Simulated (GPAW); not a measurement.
**A 4-layer slab of Na(111): converging a work function**

Aim: the settings at which the work function of a 4-layer slab of Na(111) stops moving.

Program: GPAW 26.7.0. Level of theory: GPAW, PAW setups; slab in vacuum. Results are calculated unless marked as measured.

### Step 1. Set-up

The cell holds 4 atoms: 4 Na. Cell: a = 5.982 Å, b = 5.982 Å, c = 21.663 Å, α = 90.0°, β = 90.0°, γ = 60.0°. Vacuum lies along c.

### Step 2. Relaxation

Forces are removed first; all later runs use this geometry. The lowest 2 atoms are held at bulk positions and keep their forces.

File run.py:

```python
import json
import numpy as np
from ase import Atoms
from ase.constraints import FixAtoms
from ase.optimize import BFGS
from gpaw import GPAW, PW

slab = Atoms(
    ['Na', 'Na', 'Na', 'Na'],
    positions=[
        [0.00000, 0.00000, 9.00000],
        [2.99106, 1.72689, 10.22110],
        [5.98212, 3.45378, 11.44219],
        [0.00000, 0.00000, 12.66329]],
    cell=[[5.98212, 0.0, 0.0], [2.99106, 5.18067, 0.0], [0.0, 0.0, 21.66329]],
    pbc=[True, True, False])

slab.calc = GPAW(mode=PW(400), xc='PBE', kpts={'size': (6, 6, 1), 'gamma': True},
                 occupations={'name': 'fermi-dirac', 'width': 0.1}, nbands='140%',
                 convergence={'density': 0.0001}, maxiter=200,
                 poissonsolver={'dipolelayer': 'xy'},
                 symmetry={'tolerance': 1e-3, 'extra_ids': [1, 1, 0, 0]}, txt='slab.txt')
result = {}
slab.set_constraint(FixAtoms([0, 1]))
path = []
opt = BFGS(slab, maxstep=0.2)
opt.attach(lambda: path.append((slab.get_potential_energy(), slab.positions.tolist(), slab.get_forces().tolist())))
result['relaxed'] = bool(opt.run(fmax=0.05, steps=30))
result['path'] = path
energy = slab.get_potential_energy()
fermi = slab.calc.get_fermi_level()
v = slab.calc.get_electrostatic_potential().mean((0, 1)) - fermi
n = slab.calc.get_pseudo_density().mean((0, 1))
L = slab.cell[2, 2]
z = np.arange(len(v)) * L / len(v)
low, high = slab.positions[:, 2].min(), slab.positions[:, 2].max()
below, above = np.interp([low - 6.8, high + 6.8], z, v)
slopes = [np.interp(x, z, np.gradient(v, z)) for x in (low - 6.8, high + 6.8)]
eps = np.array([[slab.calc.get_eigenvalues(k, s) for k in range(len(slab.calc.get_ibz_k_points()))]
                for s in range(slab.calc.get_number_of_spins())]) - fermi
top, bottom = eps[eps < 0].max(), eps[eps > 0].min()
dipole = slab.get_dipole_moment()[2]
print(f'energy {energy:.4f} eV, Fermi level {fermi:.4f} eV, dipole {dipole:.5f} e A')
print(f'potential 6.8 A off the faces, from the Fermi level: lower {below:.4f} eV, upper {above:.4f} eV')
print(f'slope of the potential there: lower {slopes[0]:.5f}, upper {slopes[1]:.5f} eV/A')
print(f'nearest levels on the mesh: {top:.4f} and {bottom:.4f} eV')
print('magnetic moment', round(slab.get_magnetic_moment(), 3))
result.update(energy=energy, fermi=fermi, dipole=dipole, below=below, above=above, slopes=slopes, edges=[top, bottom],
              z=z.tolist(), v=v.tolist(), n=n.tolist(), positions=slab.positions.tolist(),
              forces=slab.get_forces(apply_constraint=False).tolist(), moments=slab.get_magnetic_moments().tolist())
json.dump(result, open('result.json', 'w'))
```

Run with:

```sh
$ OMP_NUM_THREADS=1 OPENBLAS_NUM_THREADS=1 python run.py
```

Output:

```text
Step          Energy          fmax
BFGS:    0       -4.325613        0.115115
BFGS:    1       -4.325896        0.114832
BFGS:    2       -4.354625        0.086182
BFGS:    3       -4.370694        0.057915
BFGS:    4       -4.373283        0.067212
BFGS:    5       -4.373423        0.059652
BFGS:    6       -4.373558        0.054587
BFGS:    7       -4.374083        0.042009
energy -4.3351 eV, Fermi level -1.9910 eV, dipole 0.00753 e A
potential 6.8 A off the faces, from the Fermi level: lower 2.7424 eV, upper 2.6981 eV
slope of the potential there: lower -0.00006, upper 0.00006 eV/A
nearest levels on the mesh: -0.0571 and 0.0770 eV
magnetic moment 0.0
```

Run time: 3.8 min. Hardware: 1 thread of Arm Neoverse V1, shared host; peak memory 0.3 GiB.

The steps of the relaxation:

| step | energy less that of the first step (eV) | largest force (eV/Å) |
| --- | --- | --- |
| 1 | 0.0000 | 0.1151 |
| 2 | -0.0003 | 0.1148 |
| 3 | -0.0275 | 0.0862 |
| 4 | -0.0428 | 0.0579 |
| 5 | -0.0454 | 0.0672 |
| 6 | -0.0455 | 0.0597 |
| 7 | -0.0456 | 0.0546 |
| 8 | -0.0461 | 0.0420 |

The atoms that moved most (Å):

| atom | dx | dy | dz | length |
| --- | --- | --- | --- | --- |
| Na3 | 0.000 | 0.000 | -0.499 | 0.499 |
| Na4 | 0.000 | 0.000 | -0.332 | 0.332 |

The relaxed structure:

```xyz
4
Lattice="5.9821 0.0000 0.0000 2.9911 5.1807 0.0000 0.0000 0.0000 21.6633" Properties=species:S:1:pos:R:3
Na    0.0000    0.0000    9.0000
Na    2.9911    1.7269   10.2211
Na    5.9821    3.4538   10.9431
Na    0.0000    0.0000   12.3314
```

This step gave:

```
dipole along the normal                    : 0.007527 e·Å
levels nearest the Fermi level on the mesh : -0.05715, 0.07702 eV from the Fermi level
upper work function                        : 2.698 eV
lower work function                        : 2.742 eV
```

Electrostatic potential energy of an electron (without an applied field's), less the Fermi level, planar mean against z:

z (Å), electrostatic potential energy of an electron (without an applied field's), less the Fermi level, planar mean (eV) and a bar from the least value:
```
        0       2.72 ##############################
        1       2.74 ##############################
        2       2.74 ##############################
        3       2.74 ##############################
        4       2.74 ##############################
        5       2.74 ##############################
        6       2.71 ##############################
        7       2.56 #############################
        8       1.87 #######################
        9      -0.38 #####
       10      -0.86 #
       11      -1.01 
       12      -0.03 ########
       13       1.30 ##################
       14       2.40 ###########################
       15       2.64 #############################
       16       2.69 ##############################
       17       2.70 ##############################
       18       2.70 ##############################
       19       2.70 ##############################
       20       2.70 ##############################
       21       2.70 ##############################
```

The pseudo valence density, planar mean oscillates, so the rows of the table below give means over windows of 1 Å about each position, cut where the curve ends. Its maxima inside the range that stand out by 2 % of the span (Å: e/Å³): 9.1: 0.275, 10.2: 0.310, 10.8: 0.309, 12.3: 0.288. Its minima: 9.5: 0.0912, 10.6: 0.265, 11.7: 0.0629.

Pseudo valence density, planar mean against z; means over each step:

| z (Å) | pseudo valence density, planar mean (e/Å³) |
| --- | --- |
| 4 | 2.0e-5 |
| 5 | 1.1e-4 |
| 6 | 5.9e-4 |
| 7 | 0.00285 |
| 8 | 0.0216 |
| 9 | 0.192 |
| 10 | 0.210 |
| 11 | 0.237 |
| 12 | 0.164 |
| 13 | 0.0690 |
| 14 | 0.00435 |
| 15 | 9.8e-4 |
| 16 | 2.0e-4 |
| 17 | 3.6e-5 |
| 18 | 6.3e-6 |

The relaxation lowered the energy of the cell by 0.0461 eV (energies extrapolated to zero smearing; the optimiser's log prints free energies). The largest force left on a free atom is 0.042 eV/Å.

### Step 3. The slab's potential

The work function is the vacuum plateau of the electrostatic potential less the Fermi level; a dipole layer lets the two faces have plateaus of their own.

Changes to run.py since step 2:

```diff
@@ -3,4 +3,2 @@
 from ase import Atoms
-from ase.constraints import FixAtoms
-from ase.optimize import BFGS
 from gpaw import GPAW, PW
@@ -12,4 +10,4 @@
         [2.99106, 1.72689, 10.22110],
-        [5.98212, 3.45378, 11.44219],
-        [0.00000, 0.00000, 12.66329]],
+        [5.98212, 3.45378, 10.94311],
+        [-0.00000, 0.00000, 12.33143]],
     cell=[[5.98212, 0.0, 0.0], [2.99106, 5.18067, 0.0], [0.0, 0.0, 21.66329]],
@@ -19,12 +17,6 @@
                  occupations={'name': 'fermi-dirac', 'width': 0.1}, nbands='140%',
-                 convergence={'density': 0.0001}, maxiter=200,
+                 convergence={'density': 1e-05}, maxiter=200,
                  poissonsolver={'dipolelayer': 'xy'},
-                 symmetry={'tolerance': 1e-3, 'extra_ids': [1, 1, 0, 0]}, txt='slab.txt')
+                 symmetry={'tolerance': 1e-3}, txt='slab.txt')
 result = {}
-slab.set_constraint(FixAtoms([0, 1]))
-path = []
-opt = BFGS(slab, maxstep=0.2)
-opt.attach(lambda: path.append((slab.get_potential_energy(), slab.positions.tolist(), slab.get_forces().tolist())))
-result['relaxed'] = bool(opt.run(fmax=0.05, steps=30))
-result['path'] = path
 energy = slab.get_potential_energy()
```

Output:

```text
energy -4.3351 eV, Fermi level -1.9912 eV, dipole 0.00750 e A
potential 6.8 A off the faces, from the Fermi level: lower 2.7426 eV, upper 2.6983 eV
slope of the potential there: lower -0.00006, upper 0.00006 eV/A
nearest levels on the mesh: -0.0571 and 0.0770 eV
magnetic moment 0.0
```

Wall time 42 s (1 thread); peak memory 0.29 GiB.

This step gave:

| Quantity | Value |
| --- | --- |
| dipole along the normal | 0.007499 e·Å |
| levels nearest the Fermi level on the mesh | -0.05714, 0.07702 eV from the Fermi level |
| lower work function | 2.743 eV |

Table of electrostatic potential energy of an electron (without an applied field's), less the Fermi level, planar mean by z:

z (Å), electrostatic potential energy of an electron (without an applied field's), less the Fermi level, planar mean (eV) and a bar from the least value:
```
        0       2.72 ##############################
        1       2.74 ##############################
        2       2.74 ##############################
        3       2.74 ##############################
        4       2.74 ##############################
        5       2.74 ##############################
        6       2.71 ##############################
        7       2.56 #############################
        8       1.87 #######################
        9      -0.38 #####
       10      -0.86 #
       11      -1.01 
       12      -0.03 ########
       13       1.30 ##################
       14       2.40 ###########################
       15       2.64 #############################
       16       2.69 ##############################
       17       2.70 ##############################
       18       2.70 ##############################
       19       2.70 ##############################
       20       2.70 ##############################
       21       2.70 ##############################
```

The pseudo valence density, planar mean oscillates, so the rows of the table below give means over windows of 1 Å about each position, cut where the curve ends. Its maxima inside the range that stand out by 2 % of the span (Å: e/Å³): 9.1: 0.275, 10.2: 0.310, 10.8: 0.309, 12.3: 0.288. Its minima: 9.5: 0.0912, 10.6: 0.265, 11.7: 0.0629.

The pseudo valence density, planar mean by z; means over each step:

z (Å), pseudo valence density, planar mean (e/Å³) and a bar:
```
        4      0.000 
        5      0.000 
        6      0.001 
        7      0.003 
        8      0.022 ###
        9      0.192 ########################
       10      0.210 ###########################
       11      0.237 ##############################
       12      0.164 #####################
       13      0.069 #########
       14      0.004 #
       15      0.001 
       16      0.000 
       17      0.000 
       18      0.000
```

Force by atom:

| atom | x (eV/Å) | y (eV/Å) | z (eV/Å) | size |
| --- | --- | --- | --- | --- |
| Na1 | 0.0000 | 0.0000 | -0.0727 | 0.0727 |
| Na2 | 0.0000 | 0.0000 | 0.0735 | 0.0735 |
| Na3 | 0.0000 | 0.0000 | -0.0422 | 0.0422 |
| Na4 | 0.0000 | 0.0000 | 0.0414 | 0.0414 |

The potential is flat to 6.3e-5 eV/Å where it is read, so the vacuum is wide enough.

### Step 4. Cutoff 200

The cutoff limits how sharply the smooth valence waves can vary, which tells mostly near the atoms.

Changes to run.py since step 3:

```diff
@@ -15,3 +15,3 @@
 
-slab.calc = GPAW(mode=PW(400), xc='PBE', kpts={'size': (6, 6, 1), 'gamma': True},
+slab.calc = GPAW(mode=PW(200), xc='PBE', kpts={'size': (6, 6, 1), 'gamma': True},
                  occupations={'name': 'fermi-dirac', 'width': 0.1}, nbands='140%',
```

Output:

```text
energy -3.8041 eV, Fermi level -1.9930 eV, dipole 0.00736 e A
potential 6.8 A off the faces, from the Fermi level: lower 2.7450 eV, upper 2.7012 eV
slope of the potential there: lower -0.00009, upper 0.00009 eV/A
nearest levels on the mesh: -0.0573 and 0.0772 eV
magnetic moment 0.0
```

It took 12 s on 1 thread; peak memory 0.17 GiB.

The run finished. A setting was moved off its sound value on purpose, so it serves as a test and not as the result.

The fault put into the input: a cutoff under that of the base run: the energy of the cell lies 0.53 eV from the base value (ecut = 200).

Side by side:

| quantity | this run | sound run | difference |
| --- | --- | --- | --- |
| dipole along the normal (e·Å) | 0.0073625 | 0.0074989 | -1.4e-4 |
| upper work function (eV) | 2.7012 | 2.6983 | 0.00289 |
| lower work function (eV) | 2.7450 | 2.7426 | 0.00238 |

### Step 5. Cutoff 300

The cutoff limits how sharply the smooth valence waves can vary, which tells mostly near the atoms.

Changes to run.py since step 4:

```diff
@@ -15,3 +15,3 @@
 
-slab.calc = GPAW(mode=PW(200), xc='PBE', kpts={'size': (6, 6, 1), 'gamma': True},
+slab.calc = GPAW(mode=PW(300), xc='PBE', kpts={'size': (6, 6, 1), 'gamma': True},
                  occupations={'name': 'fermi-dirac', 'width': 0.1}, nbands='140%',
```

Output:

```text
energy -4.2627 eV, Fermi level -1.9926 eV, dipole 0.00750 e A
potential 6.8 A off the faces, from the Fermi level: lower 2.7444 eV, upper 2.7002 eV
slope of the potential there: lower -0.00006, upper 0.00008 eV/A
nearest levels on the mesh: -0.0569 and 0.0769 eV
magnetic moment 0.0
```

The job ended after 25 s (1 thread; peak memory 0.23 GiB).

The run finished. A setting was moved off its sound value on purpose, so it serves as a test and not as the result.

The fault put into the input: a cutoff under that of the base run: the energy of the cell lies 0.072 eV from the base value (ecut = 300).

Side by side:

| quantity | this run | sound run | difference |
| --- | --- | --- | --- |
| dipole along the normal (e·Å) | 0.0074983 | 0.0074989 | -6.0e-7 |
| upper work function (eV) | 2.7002 | 2.6983 | 0.00186 |
| lower work function (eV) | 2.7444 | 2.7426 | 0.00178 |

### Step 6. Cutoff 700: ecut = 700

The cutoff limits how sharply the smooth valence waves can vary, which tells mostly near the atoms.

Changes to run.py since step 5:

```diff
@@ -15,3 +15,3 @@
 
-slab.calc = GPAW(mode=PW(300), xc='PBE', kpts={'size': (6, 6, 1), 'gamma': True},
+slab.calc = GPAW(mode=PW(700), xc='PBE', kpts={'size': (6, 6, 1), 'gamma': True},
                  occupations={'name': 'fermi-dirac', 'width': 0.1}, nbands='140%',
```

Output:

```text
energy -4.3400 eV, Fermi level -1.9910 eV, dipole 0.00750 e A
potential 6.8 A off the faces, from the Fermi level: lower 2.7423 eV, upper 2.6980 eV
slope of the potential there: lower -0.00006, upper 0.00006 eV/A
nearest levels on the mesh: -0.0573 and 0.0771 eV
magnetic moment 0.0
```

It took 1.7 min on 1 thread; peak memory 0.57 GiB.

Numbers from this step:

```yaml
dipole_along_the_normal: 0.007502 e·Å
levels_nearest_the_fermi_level_on_the_mesh: -0.05728, 0.07710 eV from the Fermi level
lower_work_function: 2.742 eV
```

The electrostatic potential energy of an electron (without an applied field's), less the Fermi level, planar mean by z:

| z (Å) | electrostatic potential energy of an electron (without an applied field's), less the Fermi level, planar mean (eV) |
| --- | --- |
| 0 | 2.72 |
| 1 | 2.74 |
| 2 | 2.74 |
| 3 | 2.74 |
| 4 | 2.74 |
| 5 | 2.74 |
| 6 | 2.71 |
| 7 | 2.56 |
| 8 | 1.87 |
| 9 | -0.381 |
| 10 | -0.860 |
| 11 | -1.02 |
| 12 | -0.0310 |
| 13 | 1.30 |
| 14 | 2.40 |
| 15 | 2.64 |
| 16 | 2.69 |
| 17 | 2.70 |
| 18 | 2.70 |
| 19 | 2.70 |
| 20 | 2.70 |
| 21 | 2.70 |

The pseudo valence density, planar mean oscillates, so the rows of the table below give means over windows of 0.5 Å about each position, cut where the curve ends. Its maxima inside the range that stand out by 2 % of the span (Å: e/Å³): 8.99: 0.290, 10.27: 0.317, 10.91: 0.317, 12.36: 0.287. Its minima: 9.63: 0.0862, 10.59: 0.264, 11.71: 0.0642.

The pseudo valence density, planar mean by z; means over each step:

| z (Å) | pseudo valence density, planar mean (e/Å³) |
| --- | --- |
| 4.0 | 1.8e-5 |
| 4.5 | 4.3e-5 |
| 5.0 | 1.0e-4 |
| 5.5 | 2.4e-4 |
| 6.0 | 5.5e-4 |
| 6.5 | 0.00123 |
| 7.0 | 0.00266 |
| 7.5 | 0.00545 |
| 8.0 | 0.0139 |
| 8.5 | 0.0903 |
| 9.0 | 0.246 |
| 9.5 | 0.125 |
| 10.0 | 0.223 |
| 10.5 | 0.285 |
| 11.0 | 0.274 |
| 11.5 | 0.0975 |
| 12.0 | 0.164 |
| 12.5 | 0.216 |
| 13.0 | 0.0449 |
| 13.5 | 0.00883 |
| 14.0 | 0.00405 |
| 14.5 | 0.00198 |
| 15.0 | 9.2e-4 |
| 15.5 | 4.1e-4 |
| 16.0 | 1.8e-4 |
| 16.5 | 7.8e-5 |
| 17.0 | 3.3e-5 |
| 17.5 | 1.4e-5 |

Force by atom:

| atom | x (eV/Å) | y (eV/Å) | z (eV/Å) | size |
| --- | --- | --- | --- | --- |
| Na1 | 0.0000 | 0.0000 | -0.0724 | 0.0724 |
| Na2 | 0.0000 | 0.0000 | 0.0738 | 0.0738 |
| Na3 | 0.0000 | 0.0000 | -0.0423 | 0.0423 |
| Na4 | 0.0000 | 0.0000 | 0.0409 | 0.0409 |

The upper face's work function is 2.698 eV, against 2.698 eV in the first plane-wave PBE run at this geometry.

### Step 7. K mesh 2×2

The mesh in the plane samples the bands: a metal's Fermi level needs it dense, and band edges must lie on it.

Changes to run.py since step 6:

```diff
@@ -15,3 +15,3 @@
 
-slab.calc = GPAW(mode=PW(700), xc='PBE', kpts={'size': (6, 6, 1), 'gamma': True},
+slab.calc = GPAW(mode=PW(400), xc='PBE', kpts={'size': (2, 2, 1), 'gamma': True},
                  occupations={'name': 'fermi-dirac', 'width': 0.1}, nbands='140%',
```

Output:

```text
energy -4.8716 eV, Fermi level -1.8491 eV, dipole 0.00964 e A
potential 6.8 A off the faces, from the Fermi level: lower 2.5352 eV, upper 2.4784 eV
slope of the potential there: lower -0.00006, upper 0.00006 eV/A
nearest levels on the mesh: -0.5688 and 0.6767 eV
magnetic moment 0.0
```

Run time: 16 s. Hardware: 1 thread; peak memory 0.25 GiB.

The run finished with changed settings (kpts = [2, 2]); it serves as a test.

Side by side:

| quantity | this run | sound run | difference |
| --- | --- | --- | --- |
| dipole along the normal (e·Å) | 0.0096429 | 0.0074989 | 0.00214 |
| upper work function (eV) | 2.4784 | 2.6983 | -0.220 |
| lower work function (eV) | 2.5352 | 2.7426 | -0.207 |

One result that differs is the upper work function, 2.48 eV against 2.70 eV.

### Step 8. K mesh 4×4

The mesh in the plane samples the bands: a metal's Fermi level needs it dense, and band edges must lie on it.

Changes to run.py since step 7:

```diff
@@ -15,3 +15,3 @@
 
-slab.calc = GPAW(mode=PW(400), xc='PBE', kpts={'size': (2, 2, 1), 'gamma': True},
+slab.calc = GPAW(mode=PW(400), xc='PBE', kpts={'size': (4, 4, 1), 'gamma': True},
                  occupations={'name': 'fermi-dirac', 'width': 0.1}, nbands='140%',
```

Output:

```text
energy -4.2349 eV, Fermi level -2.0407 eV, dipole 0.00731 e A
potential 6.8 A off the faces, from the Fermi level: lower 2.7971 eV, upper 2.7539 eV
slope of the potential there: lower -0.00006, upper 0.00006 eV/A
nearest levels on the mesh: -0.1415 and 0.0573 eV
magnetic moment 0.0
```

The job ended after 25 s (1 thread; peak memory 0.27 GiB).

The run finished with changed settings (kpts = [4, 4]); it serves as a test.

The two runs compared:

| quantity | this run | sound run | difference |
| --- | --- | --- | --- |
| dipole along the normal (e·Å) | 0.0073130 | 0.0074989 | -1.9e-4 |
| upper work function (eV) | 2.7539 | 2.6983 | 0.0556 |
| lower work function (eV) | 2.7971 | 2.7426 | 0.0545 |

The two runs differ clearly in the upper work function: 2.75 eV against 2.70 eV.

[end of part 1 of 2]

[Logs are printed without paths, hosts, clocks, repeated set-up lines and the standing remarks that a program may print on its own settings, such as how far it seeks lower states.]

[Hosts, paths, dates, database ids (printed as entryN), source tags and the programs' standing remarks are cut or masked in the printed files.]
